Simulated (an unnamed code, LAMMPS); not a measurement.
# Glassy NaFeSi2O6 (120 atoms): a short ab initio trajectory, part 2 of 3

How do the atoms of glassy NaFeSi2O6 (120 atoms) move, and what local order do they keep?

unnamed code; Kohn-Sham DFT, PBE, PAW (set soft_2), plane waves.

The cell: 12 Fe, 12 Na, 72 O and 24 Si. The quench rate of 10 K/ps is many orders above laboratory rates. The network of bonds at the start is that of the classical potential that made the cell. Without a Hubbard term or exact exchange, open shells on Fe are likely too delocalised. Only the Γ point is sampled, in a cell whose shortest periodic width is 12 Å.

So far. Step 3 (Single point at the start): The r.m.s. force component of 1.3 eV/Å and the pressure of 3.0 GPa set the starting point.

### 4. Dynamics at 900 K

Without a thermostat the total energy must stay constant, which tests forces and time step. The time step is 1.0 fs.

Input file input.yaml:

```yaml
crystal:
  lattice:
    - [11.8563, 0.0, 0.0]
    - [0.0, 11.8563, 0.0]
    - [0.0, 0.0, 11.8563]
  atoms:
    [... the 120 atom lines of step 3 ...]
magnetization:
  spin_polarized: true
kpoints:
  mp_grid: { grid: [1, 1, 1] }
hamiltonian:
  xc: pbe
scf:
  occupations: { method: gaussian, width: 0.025 }
  lower_state_search: "off"
output:
  forces: true
  stress: true
md:
  timestep: 1.0
  n_steps: 110
  ensemble: nve
  temperature: 900
  initial_velocities: maxwell_boltzmann
  seed: 8642
```

Command:

```sh
$ dft run input.yaml --threads 16 --pin off --max-ram 31232MiB --backend cpu --events-out ev --progress --plain --runs-dir out
```

Numbers of over 12 decimals in the logs are rounded to 6 here.

Log:

```text
Warning: md: disabling space-group detection — thermal motion breaks the input geometry's symmetry, so no spatial operation reduces the k-mesh or symmetrises the density; time reversal is kept, so that k and −k are solved as one point where they differ and the mesh holds both, and exact exchange and, on two spinor components, a DFT+U term hold to it where the run has them: [...]
Warning: output.stress: scf.convergence.dr2_threshold = 1e-7 eV (the SCF's general default) is looser than the 1.08e-8 eV advised for a printed stress (1e-10 eV for each atom of the cell: 120, of which 108 are counted). What an SCF threshold leaves in a stress goes as its square root, and in the free energy as the threshold itself, and one threshold admits the most on a small cell: [...]
[...]
Crystal: 120 atoms, lattice volume = 1666.662 Å³
Basis set: ecut = 420 eV, 32531 PW (Γ), exchange–correlation on 160×160×160 points (8 copies of the dense FFT grid, shifted against one another)
Bands: 564, of which v1, the nominal top of the filled ones, is band 414 counted from 1 (413 counted from 0)
Symmetry: 1 space group operations
k-points: 1
[...]
Starting moments: Σ|m| = 60 μB on 12 of 120 sites
[...]
SCF iter   1: F=—  HF=-127939.305969 eV  |F-HF|=—  |Δ(HF+E_count)|=         —  Δρ=2.22e-1 (↑2.22e-1 ↓1.98e-1)  dr2=3.09e3  dr2_m=2.77e2  M=-4.243 μB ∫|m|=16.910 μB  β_m=0.30  ethr=3.10e-3  ⟨swp⟩=6.5  Hψ=4327  notcnv=0  defer=216
[...]
SCF iter  44: F=-127789.839919 eV  HF=-127789.839920 eV  |F-HF|=5.98e-8  |Δ(HF+E_count)|=   2.01e-9  Δρ=1.65e-6 (↑6.10e-7 ↓1.65e-6)  dr2=7.89e-8  dr2_m=1.05e-8  M=-9.809 μB ∫|m|=56.214 μB  ethr=1.21e-11  ⟨swp⟩=2.0  Hψ=1964  notcnv=0
SCF 1 converged in 44 iterations: F = -127789.839919 eV  dr2 = 7.89e-8
[...]
md step     0: t =     0.00 fs  T =   900.0 K  F+E_penalty+E_count = -127789.83991945 eV  E_kin = 13.843746 eV  conserved = -127775.99617356 eV  P_inst = 3.8618 GPa  (44 SCF iters)
[... from here on, the SCF cycles and remarks between the steps are left out ...]
md step     1: t =     1.00 fs  T =   908.8 K  F+E_penalty+E_count = -127789.97640454 eV  E_kin = 13.979516 eV  conserved = -127775.99688852 eV  P_inst = 3.7458 GPa  (26 SCF iters)
md step     2: t =     2.00 fs  T =   917.3 K  F+E_penalty+E_count = -127790.10818553 eV  E_kin = 14.110371 eV  conserved = -127775.99781407 eV  P_inst = 3.5528 GPa  (19 SCF iters)
md step     3: t =     3.00 fs  T =   924.5 K  F+E_penalty+E_count = -127790.21967191 eV  E_kin = 14.220651 eV  conserved = -127775.99902132 eV  P_inst = 3.2896 GPa  (18 SCF iters)
md step     4: t =     4.00 fs  T =   929.0 K  F+E_penalty+E_count = -127790.29079890 eV  E_kin = 14.290367 eV  conserved = -127776.00043233 eV  P_inst = 2.9654 GPa  (16 SCF iters)
md step     5: t =     5.00 fs  T =   929.4 K  F+E_penalty+E_count = -127790.29829667 eV  E_kin = 14.296508 eV  conserved = -127776.00178839 eV  P_inst = 2.5917 GPa  (18 SCF iters)
md step     6: t =     6.00 fs  T =   924.3 K  F+E_penalty+E_count = -127790.21973739 eV  E_kin = 14.217082 eV  conserved = -127776.00265538 eV  P_inst = 2.1808 GPa  (17 SCF iters)
md step     7: t =     7.00 fs  T =   912.6 K  F+E_penalty+E_count = -127790.04034188 eV  E_kin = 14.037775 eV  conserved = -127776.00256698 eV  P_inst = 1.7467 GPa  (17 SCF iters)
md step     8: t =     8.00 fs  T =   894.4 K  F+E_penalty+E_count = -127789.75962281 eV  E_kin = 13.758231 eV  conserved = -127776.00139218 eV  P_inst = 1.3014 GPa  (17 SCF iters)
md step     9: t =     9.00 fs  T =   870.8 K  F+E_penalty+E_count = -127789.39360588 eV  E_kin = 13.394307 eV  conserved = -127775.99929921 eV  P_inst = 0.8536 GPa  (17 SCF iters)
md step    10: t =    10.00 fs  T =   843.6 K  F+E_penalty+E_count = -127788.97226207 eV  E_kin = 12.975519 eV  conserved = -127775.99674356 eV  P_inst = 0.4100 GPa  (16 SCF iters)
md step    11: t =    11.00 fs  T =   815.1 K  F+E_penalty+E_count = -127788.53276521 eV  E_kin = 12.538488 eV  conserved = -127775.99427683 eV  P_inst = -0.0251 GPa  (16 SCF iters)
md step    12: t =    12.00 fs  T =   787.9 K  F+E_penalty+E_count = -127788.11119219 eV  E_kin = 12.118851 eV  conserved = -127775.99234097 eV  P_inst = -0.4484 GPa  (16 SCF iters)
md step    13: t =    13.00 fs  T =   763.5 K  F+E_penalty+E_count = -127787.73575581 eV  E_kin = 11.744609 eV  conserved = -127775.99114666 eV  P_inst = -0.8567 GPa  (16 SCF iters)
md step    14: t =    14.00 fs  T =   743.3 K  F+E_penalty+E_count = -127787.42340916 eV  E_kin = 11.432737 eV  conserved = -127775.99067231 eV  P_inst = -1.2463 GPa  (16 SCF iters)
md step    15: t =    15.00 fs  T =   727.4 K  F+E_penalty+E_count = -127787.17992864 eV  E_kin = 11.189196 eV  conserved = -127775.99073302 eV  P_inst = -1.6133 GPa  (17 SCF iters)
md step    16: t =    16.00 fs  T =   715.9 K  F+E_penalty+E_count = -127787.00252937 eV  E_kin = 11.011431 eV  conserved = -127775.99109815 eV  P_inst = -1.9543 GPa  (15 SCF iters)
md step    17: t =    17.00 fs  T =   708.1 K  F+E_penalty+E_count = -127786.88302039 eV  E_kin = 10.891375 eV  conserved = -127775.99164583 eV  P_inst = -2.2641 GPa  (17 SCF iters)
md step    18: t =    18.00 fs  T =   703.3 K  F+E_penalty+E_count = -127786.81013867 eV  E_kin = 10.817888 eV  conserved = -127775.99225029 eV  P_inst = -2.5374 GPa  (19 SCF iters)
md step    19: t =    19.00 fs  T =   700.7 K  F+E_penalty+E_count = -127786.77151366 eV  E_kin = 10.778655 eV  conserved = -127775.99285884 eV  P_inst = -2.7696 GPa  (21 SCF iters)
md step    20: t =    20.00 fs  T =   699.6 K  F+E_penalty+E_count = -127786.75466767 eV  E_kin = 10.761197 eV  conserved = -127775.99347036 eV  P_inst = -2.9577 GPa  (18 SCF iters)
md step    21: t =    21.00 fs  T =   699.1 K  F+E_penalty+E_count = -127786.74731782 eV  E_kin = 10.753235 eV  conserved = -127775.99408313 eV  P_inst = -3.0995 GPa  (26 SCF iters)
md step    22: t =    22.00 fs  T =   698.4 K  F+E_penalty+E_count = -127786.73758897 eV  E_kin = 10.742926 eV  conserved = -127775.99466267 eV  P_inst = -3.1938 GPa  (26 SCF iters)
md step    23: t =    23.00 fs  T =   696.9 K  F+E_penalty+E_count = -127786.71470116 eV  E_kin = 10.719578 eV  conserved = -127775.99512308 eV  P_inst = -3.2409 GPa  (27 SCF iters)
[...]
md step   103: t =   103.00 fs  T =   796.8 K  F+E_penalty+E_count = -127788.25245983 eV  E_kin = 12.256325 eV  conserved = -127775.99613487 eV  P_inst = -0.6384 GPa  (43 SCF iters)
md step   104: t =   104.00 fs  T =   794.9 K  F+E_penalty+E_count = -127788.22257426 eV  E_kin = 12.227143 eV  conserved = -127775.99543134 eV  P_inst = -0.5994 GPa  (40 SCF iters)
md step   105: t =   105.00 fs  T =   792.6 K  F+E_penalty+E_count = -127788.18649759 eV  E_kin = 12.191859 eV  conserved = -127775.99463887 eV  P_inst = -0.5726 GPa  (36 SCF iters)
md step   106: t =   106.00 fs  T =   790.6 K  F+E_penalty+E_count = -127788.15550993 eV  E_kin = 12.161561 eV  conserved = -127775.99394901 eV  P_inst = -0.5606 GPa  (35 SCF iters)
md step   107: t =   107.00 fs  T =   789.6 K  F+E_penalty+E_count = -127788.13932436 eV  E_kin = 12.145839 eV  conserved = -127775.99348580 eV  P_inst = -0.5651 GPa  (34 SCF iters)
md step   108: t =   108.00 fs  T =   789.9 K  F+E_penalty+E_count = -127788.14416818 eV  E_kin = 12.150887 eV  conserved = -127775.99328075 eV  P_inst = -0.5864 GPa  (34 SCF iters)
md step   109: t =   109.00 fs  T =   791.8 K  F+E_penalty+E_count = -127788.17225425 eV  E_kin = 12.178955 eV  conserved = -127775.99329900 eV  P_inst = -0.6234 GPa  (35 SCF iters)
md step   110: t =   110.00 fs  T =   795.0 K  F+E_penalty+E_count = -127788.22226803 eV  E_kin = 12.228777 eV  conserved = -127775.99349087 eV  P_inst = -0.6737 GPa  (33 SCF iters)
SCF converged after 33 iterations
Magnetization: -9.0215 μB (409.4892 up, 418.5108 down)
Absolute magnetization: 54.5448 μB (∫|ρ↑−ρ↓|, with the PAW one-centre terms)
[...]
Per-site moments (μB) at R_I (Å): [(3.474106, 0.790533), (-3.453655, 0.765966), (3.524457, 0.768890), (-3.466048, 0.764663), (-2.665080, 0.721038), [...]
Free energy (F): -127788.222268 eV
[...]
Internal energy: -127788.204500 eV  (E = F + TS)
E sigma→0 (E₀):  -127788.213384 eV
Entropy (-TS):   -0.017768 eV (-0.148 meV/atom)
Fermi energy:    5.064888 eV
[...]
--- Forces (eV/Å), atoms counted from 1 ---
  atom   1  Fe     1.14130380    -0.13956355     0.11301013
  atom   2  Fe    -0.73397740    -0.20710102     0.95391052
  atom   3  Fe     0.78392315    -1.03734154     0.03929134
  atom   4  Fe    -0.45699962    -0.16097537    -0.85127596
  atom   5  Fe    -0.52413559    -0.21762690     0.15979325
  atom   6  Fe    -0.90024022     0.31121821     1.46949747
  atom   7  Fe     1.22271336     0.43380571     0.42296690
  atom   8  Fe    -1.09330071     0.01289651     0.39753760
  atom   9  Fe    -1.11264639    -0.62100792     1.03456784
  atom  10  Fe    -0.27983355    -0.72478809    -0.80971894
  atom  11  Fe     0.96501700     0.40262466    -1.25264520
  atom  12  Fe    -0.99282651    -1.06875885     1.90188859
  atom  13  Na    -0.20073815    -0.36098147     0.17863121
  atom  14  Na     0.35679159    -0.41049949     0.19625566
[...]
atom 119  Si     3.05167287     1.17741381    -1.15247772
  atom 120  Si     2.87734828    -1.38967872     2.03994425
  max |Σ_I F_I| component: 1.01e-4 eV/Å
--- Stress (GPa, compression-positive) ---
       -2.802633      -1.421812       1.259864
       -1.421814       0.341189      -0.921903
        1.259867      -0.921904      -1.930534
  P = ⅓ Tr σ = -1.4640 GPa (-14.640 kbar)
--- MD trajectory: 110 steps, t = 0.0 → 110.0 fs ---
  final state: T = 795.0 K   F+E_penalty+E_count = -127788.22226803 eV   E_kin = 12.228777 eV
  conserved energy: peak-to-peak 1.310e-2 eV (1.092e-4 eV/atom) over 110.0 fs
```

The job ended after 54 min (16 threads of Arm Neoverse V2, shared host; peak memory 5 GiB; 14 h of CPU time).

The program notes that the SCF threshold is loose for the stress and it switched symmetry off.

Rows from the run:

| time (fs) | T (K) | potential (meV/atom) | conserved (meV/atom) |
| --- | --- | --- | --- |
| 0.0 | 900 | 0.0 | 0.00 |
| 7.0 | 913 | -1.7 | -0.05 |
| 15.0 | 727 | 22.2 | 0.05 |
| 22.0 | 698 | 25.9 | 0.01 |
| 29.0 | 663 | 30.4 | 0.04 |
| 37.0 | 737 | 21.0 | 0.01 |
| 44.0 | 768 | 16.9 | 0.00 |
| 51.0 | 710 | 24.5 | 0.04 |
| 59.0 | 749 | 19.4 | 0.02 |
| 66.0 | 766 | 17.2 | 0.00 |
| 73.0 | 801 | 12.6 | 0.02 |
| 81.0 | 866 | 4.4 | -0.02 |
| 88.0 | 783 | 15.1 | 0.03 |
| 95.0 | 769 | 16.8 | 0.01 |
| 103.0 | 797 | 13.2 | 0.00 |
| 110.0 | 795 | 13.5 | 0.02 |

Mean square displacement from the first frame to the last: Fe 0.12 Å², Na 0.43 Å², O 0.15 Å², Si 0.092 Å².

Mean square displacement against time lag:

| time lag (fs) | Fe (Å²) | Na (Å²) | O (Å²) | Si (Å²) |
| --- | --- | --- | --- | --- |
| 1.0 | 3.6e-5 | 8.1e-5 | 1.2e-4 | 6.9e-5 |
| 5.0 | 8.8e-4 | 0.00201 | 0.00290 | 0.00167 |
| 7.0 | 0.00171 | 0.00392 | 0.00555 | 0.00319 |
| 12.0 | 0.00491 | 0.0113 | 0.0149 | 0.00842 |
| 16.0 | 0.00850 | 0.0198 | 0.0241 | 0.0134 |
| 21.0 | 0.0140 | 0.0331 | 0.0361 | 0.0195 |
| 23.0 | 0.0165 | 0.0393 | 0.0409 | 0.0218 |
| 28.0 | 0.0233 | 0.0562 | 0.0525 | 0.0271 |
| 32.0 | 0.0292 | 0.0712 | 0.0616 | 0.0309 |
| 34.0 | 0.0323 | 0.0790 | 0.0661 | 0.0327 |
| 39.0 | 0.0402 | 0.0997 | 0.0771 | 0.0372 |
| 43.0 | 0.0467 | 0.117 | 0.0855 | 0.0407 |
| 48.0 | 0.0550 | 0.139 | 0.0949 | 0.0450 |
| 50.0 | 0.0583 | 0.148 | 0.0982 | 0.0466 |
| 55.0 | 0.0665 | 0.171 | 0.105 | 0.0505 |

Over the second half of 110 fs the temperature averages 790 K with swings of 36 K r.m.s. The conserved energy stays within 0.11 meV/atom, peak to peak. From first frame to last Na has the largest mean square displacement, 0.43 Å² at the end; the farthest move is 0.95 Å. The count of bonds goes from 208 in the first frame to 205 in the last, by one set of cutoffs: 13 pairs passed out of them and 10 came within. The run spans 0.11 ps, too short for its means to be equilibrium values.

### 5. Distances and neighbours late in the run

The g(r) is a mean over the second half; what follows it is taken at the last frame.

Bonds before and after, by the cutoffs listed below:

| pair | bonds before | bonds after | mean before (Å) | mean after (Å) | spread before (Å) | spread after (Å) |
| --- | --- | --- | --- | --- | --- | --- |
| O-Si | 96 | 96 | 1.624 | 1.656 | 0.057 | 0.065 |
| O-Fe | 62 | 59 | 2.043 | 2.018 | 0.191 | 0.154 |
| O-Na | 50 | 50 | 2.562 | 2.544 | 0.201 | 0.221 |

Density 2.76 g/cm³, 13.89 Å³ an atom.

Mean of 15 frames. g(r), total and by pair (bins of 0.2 Å):

| r (Å) | total | O-O | O-Si | O-Fe | O-Na | Si-Si | Si-Fe |
| --- | --- | --- | --- | --- | --- | --- | --- |
| 1.40 | 0.01 | 0.00 | 0.05 | 0.00 | 0.00 | 0.00 | 0.00 |
| 1.60 | 2.52 | 0.00 | 10.43 | 0.11 | 0.00 | 0.00 | 0.00 |
| 1.80 | 1.13 | 0.00 | 2.96 | 3.50 | 0.00 | 0.00 | 0.00 |
| 2.00 | 0.68 | 0.00 | 0.02 | 5.39 | 0.25 | 0.00 | 0.00 |
| 2.20 | 0.36 | 0.00 | 0.00 | 1.66 | 1.34 | 0.00 | 0.00 |
| 2.40 | 0.51 | 0.45 | 0.00 | 0.73 | 2.13 | 0.00 | 0.00 |
| 2.60 | 1.27 | 2.94 | 0.09 | 0.08 | 1.34 | 0.00 | 0.18 |
| 2.80 | 1.30 | 3.03 | 0.10 | 0.12 | 0.98 | 0.21 | 0.26 |
| 3.00 | 0.82 | 1.02 | 0.16 | 0.27 | 0.89 | 2.39 | 1.14 |
| 3.20 | 1.06 | 0.95 | 0.44 | 0.39 | 0.95 | 3.60 | 3.86 |
| 3.40 | 0.98 | 0.69 | 0.79 | 0.96 | 1.00 | 0.43 | 3.88 |
| 3.60 | 0.97 | 0.61 | 1.24 | 1.40 | 0.78 | 0.18 | 0.95 |
| 3.80 | 0.97 | 0.77 | 1.21 | 1.31 | 0.83 | 0.21 | 0.65 |
| 4.00 | 1.01 | 0.72 | 1.46 | 1.18 | 1.05 | 0.57 | 0.62 |
| 4.20 | 1.12 | 0.69 | 1.96 | 1.16 | 1.02 | 0.87 | 1.16 |
| 4.40 | 1.08 | 0.77 | 1.51 | 1.69 | 1.01 | 0.83 | 0.53 |
| 4.60 | 1.02 | 0.94 | 0.81 | 1.54 | 1.20 | 1.13 | 1.05 |
| 4.80 | 1.05 | 1.23 | 0.71 | 1.24 | 1.25 | 0.91 | 0.64 |
| 5.00 | 1.02 | 1.37 | 0.72 | 0.72 | 1.01 | 1.43 | 0.76 |
| 5.20 | 1.04 | 1.36 | 0.71 | 0.74 | 1.08 | 1.08 | 1.17 |
| 5.40 | 0.99 | 1.12 | 0.80 | 0.86 | 1.19 | 0.92 | 0.96 |
| 5.60 | 0.92 | 1.04 | 0.96 | 0.69 | 0.87 | 1.08 | 0.53 |
| 5.80 | 0.87 | 0.93 | 0.77 | 0.67 | 0.88 | 1.07 | 1.23 |

Bonds by pair of elements; cutoffs follow the first minimum of g(r), held within bounds set by covalent radii, and pairs that aren't listed don't count as bonded:

| pair A-B | cutoff (Å) | bonds | mean length (Å) | spread (Å) | shortest (Å) | B about A | A about B |
| --- | --- | --- | --- | --- | --- | --- | --- |
| O-Si | 2.16 | 96 | 1.66 | 0.065 | 1.54 | 1.33 | 4 |
| O-Fe | 2.62 | 59 | 2.02 | 0.154 | 1.75 | 0.819 | 4.92 |
| O-Na | 2.93 | 50 | 2.54 | 0.221 | 2.02 | 0.694 | 4.17 |

How many atoms have how many bonded neighbours:

| element | mean | 2 | 3 | 4 | 5 | 6 |
| --- | --- | --- | --- | --- | --- | --- |
| Fe | 4.92 | 0 | 0 | 2 | 9 | 1 |
| Na | 4.17 | 1 | 1 | 6 | 3 | 1 |
| O | 2.85 | 22 | 39 | 11 | 0 | 0 |
| Si | 4 | 0 | 0 | 24 | 0 | 0 |

Bond angles, per cent of each kind in bins of 5°:

| angle (°) | O-Si-O | O-Fe-O | O-Na-O | Na-O-Si | Fe-O-Si |
| --- | --- | --- | --- | --- | --- |
| 55–60 | 0.0 | 0.0 | 10.6 | 0.0 | 0.0 |
| 60–65 | 0.0 | 0.9 | 5.9 | 0.0 | 0.0 |
| 65–70 | 0.0 | 0.0 | 2.4 | 0.0 | 0.0 |
| 70–75 | 0.0 | 3.4 | 5.9 | 0.0 | 0.0 |
| 75–80 | 0.0 | 9.4 | 3.5 | 3.4 | 0.0 |
| 80–85 | 0.0 | 3.4 | 4.7 | 5.1 | 2.0 |
| 85–90 | 0.0 | 11.1 | 5.9 | 10.2 | 0.0 |
| 90–95 | 4.2 | 8.6 | 3.5 | 8.5 | 0.0 |
| 95–100 | 6.2 | 16.2 | 7.1 | 8.5 | 0.0 |
| 100–105 | 19.4 | 8.6 | 5.9 | 8.5 | 3.9 |
| 105–110 | 25.7 | 7.7 | 5.9 | 15.3 | 2.0 |
| 110–115 | 18.1 | 6.0 | 2.4 | 10.2 | 11.8 |
| 115–120 | 17.4 | 4.3 | 9.4 | 5.1 | 7.8 |
| 120–125 | 6.2 | 1.7 | 8.2 | 8.5 | 15.7 |
| 125–130 | 2.8 | 0.9 | 3.5 | 5.1 | 17.6 |
| 130–135 | 0.0 | 2.6 | 5.9 | 3.4 | 7.8 |
| 135–140 | 0.0 | 0.9 | 4.7 | 5.1 | 7.8 |
| 140–145 | 0.0 | 3.4 | 0.0 | 0.0 | 9.8 |
| 145–150 | 0.0 | 0.9 | 1.2 | 3.4 | 0.0 |
| 150–155 | 0.0 | 0.0 | 1.2 | 0.0 | 5.9 |
| 155–160 | 0.0 | 2.6 | 2.4 | 0.0 | 3.9 |
| 160–165 | 0.0 | 2.6 | 0.0 | 0.0 | 0.0 |
| 165–170 | 0.0 | 1.7 | 0.0 | 0.0 | 3.9 |
| 170–175 | 0.0 | 3.4 | 0.0 | 0.0 | 0.0 |

Bond angles (no mean is given where the spread exceeds 20°):

| angle | count | mean (°) | spread (°) |
| --- | --- | --- | --- |
| O-Si-O | 144 | 109 | 7.6 |
| O-Fe-O | 117 | - | - |
| O-Na-O | 85 | - | - |
| Na-O-Si | 59 | 108 | 17.3 |
| Fe-O-Si | 51 | 129 | 16.3 |

Oxygen atoms by the number of network formers (Si, P, Ge, B, Al, As, Ga) bound to them:

| network formers bound to O | O atoms | per cent |
| --- | --- | --- |
| 0 | 4 | 5.6 |
| 1 | 40 | 55.6 |
| 2 | 28 | 38.9 |

Network units: each former by its oxygen neighbours and how many of them bridge to another former:

| former | O neighbours | bridging O | atoms |
| --- | --- | --- | --- |
| Si | 4 | 0 | 1 |
| Si | 4 | 1 | 4 |
| Si | 4 | 2 | 7 |
| Si | 4 | 3 | 10 |
| Si | 4 | 4 | 2 |

Bond length by coordination (bonds to H left out):

| element | coordination | atoms | mean bond length (Å) |
| --- | --- | --- | --- |
| Fe | 4 | 2 | 1.93 |
| Fe | 5 | 9 | 2.02 |
| Fe | 6 | 1 | 2.08 |
| Na | 2 | 1 | 2.85 |
| Na | 3 | 1 | 2.29 |
| Na | 4 | 6 | 2.54 |
| Na | 5 | 3 | 2.59 |
| Na | 6 | 1 | 2.49 |
| O | 2 | 22 | 1.71 |
| O | 3 | 39 | 2.00 |
| O | 4 | 11 | 2.19 |

Rings of the network by King's shortest-path rule, up to 12 atoms, one path for each pair of neighbours; H, halogens, alkali and alkaline-earth atoms are left out, and the last column divides by all other atoms, bonded or not:

| ring size (atoms) | rings | per network atom |
| --- | --- | --- |
| 4 | 7 | 0.065 |
| 6 | 14 | 0.13 |
| 8 | 32 | 0.296 |
| 10 | 28 | 0.259 |
| 12 | 25 | 0.231 |

For some of the pairs, g(r) has its first main peak near 2.7 Å (O-O), 1.6 Å (O-Si), 1.9 Å (O-Fe), 2.4 Å (O-Na), 3.1 Å (Si-Si) and 3.3 Å (Si-Fe). Counting bonds as in the table, 75 % of Fe atoms have 5, 50 % of Na atoms have 4, 54 % of O atoms have 3 and all Si atoms have 4 bonded neighbours. The O-Si-O angle averages 109° with a spread of 8°. Counting bonds to Si alone, not to Fe, 39 % of the oxygens join two of these atoms and 56 % one; 6 % join none. The commonest Si unit has 4 oxygens, 3 of them shared with other formers (10 of 24 atoms). Rings of 8 atoms are the most common (30 % of those counted); sizes run from 4 to 12, where the search stops.

(Continued in part 3 of 3.)

[Logs are printed without paths, hosts, clocks, repeated set-up lines and the standing remarks that a program may print on its own settings, such as how far it seeks lower states.]

[Hosts, paths, dates, database ids (printed as entryN), source tags and the programs' standing remarks are cut or masked in the printed files.]
